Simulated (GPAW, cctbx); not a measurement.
# What do these deviations say about the bonding?

CoHOF, P6_3mc (no. 186), a = 3.1730 Å, b = 3.1730 Å, c = 9.1963 Å, α = 90.00°, β = 90.00°, γ = 120.00°.

| atom | mult. | x | y | z |
| --- | --- | --- | --- | --- |
| Co1 | 2 | 2/3 | 1/3 | 0.4892 |
| F1 | 2 | 2/3 | 1/3 | 0.8602 |
| O1 | 2 | 0 | 0 | 0.5843 |
| H1 | 2 | 0 | 0 | 0.6905 |

The start was made by putting kin elements into a known structure type; the compound need not exist, or be stable, in this form.

Absolute values of the static structure factors of the conventional cell from DFT (PBE, GPAW) against free spherical atoms, in electrons:

```
hkl  d (Å)  free atoms  crystal
002  4.598       52.12    52.47
100  2.748       15.89    15.64
101  2.633       30.12    30.07
102  2.359       23.98    24.36
004  2.299       22.05    21.69
103  2.046       41.97    42.41
104  1.763       19.61    19.96
110  1.587       52.06    52.37
006  1.533       28.99    29.06
105  1.528       34.56    34.84
```

**Question.** Which way does charge move, and which reflections show it best?

Project each element's phase sum on the total phase. |F| rises if density moves to atoms that scatter in phase and falls if it moves to atoms that scatter against it; the rule is for low angles, since changes of shape take over beyond. Where all elements are in phase the terms compete, and the compactness of the donor's and the acceptor's density matters too.

| hkl | Co in phase | F in phase | O in phase | H in phase | change (e) | (%) |
| --- | --- | --- | --- | --- | --- | --- |
| 002 | +2.0 | 0.0 | +0.7 | -1.7 | +0.35 | +0.7 |
| 100 | +1.0 | +1.0 | -2.0 | -2.0 | -0.25 | -1.6 |
| 101 | +1.7 | -0.8 | 0.0 | 0.0 | -0.05 | -0.2 |
| 102 | +0.7 | +0.7 | +0.8 | +2.0 | +0.39 | +1.6 |
| 004 | +1.9 | -1.8 | -0.9 | 0.0 | -0.36 | -1.6 |
| 103 | +1.7 | +1.5 | 0.0 | 0.0 | +0.44 | +1.0 |
| 104 | +1.0 | -1.0 | +1.8 | -1.1 | +0.34 | +1.8 |
| 110 | +2.0 | +2.0 | +2.0 | +2.0 | +0.31 | +0.6 |

Low-angle reflections that set elements apart and change by more than 0.05 e: 002, 100, 101, 004, 103 and 104. The signs fit a gain of density on F and O and a loss on Co and H, apart from 103. The best witness is 104, +1.8 %, where O enters with +1.8. The real-space density agrees: Voronoi charges Co +0.20, F -0.18, O -0.21, H +0.19 e. The shortest bond, O–H, has Δρ = +0.42 e/Å³ at its midpoint, a covalent bond charge. Limits: a ferromagnetic start is the only order tried, and the real ground state may be antiferromagnetic or insulating; no Hubbard U on Co.

Wall times of the underlying runs (CoHOF), on shared hosts:

| program | run | level | atoms | k-mesh | cutoff | hardware | wall time |
| --- | --- | --- | --- | --- | --- | --- | --- |
| GPAW | relaxation | PBE, spin-polarised | 8 | 6×6×2 | 900 eV | 4 MPI ranks of Intel Xeon Platinum 8488C (Sapphire Rapids) | 11 min |
| GPAW | SCF and density | PBE, spin-polarised | 8 | 7×7×2 | 550 eV | 4 MPI ranks of Intel Xeon Platinum 8488C (Sapphire Rapids) | 38 s |
| cctbx | structure factors | – | – | – | – | 1 thread of Intel Xeon Platinum 8488C (Sapphire Rapids) | 0.33 s |

Each time is that of one step. Some steps read the files of earlier runs, which need not all be listed here.

[Outputs are excerpts: Python notices, other lines and further rows are left out; steps that failed or that the build refused (PBEsol, TPSS) are not shown.]

[Logs are printed without paths, hosts, clocks, repeated set-up lines and the standing remarks that a program may print on its own settings, such as how far it seeks lower states.]
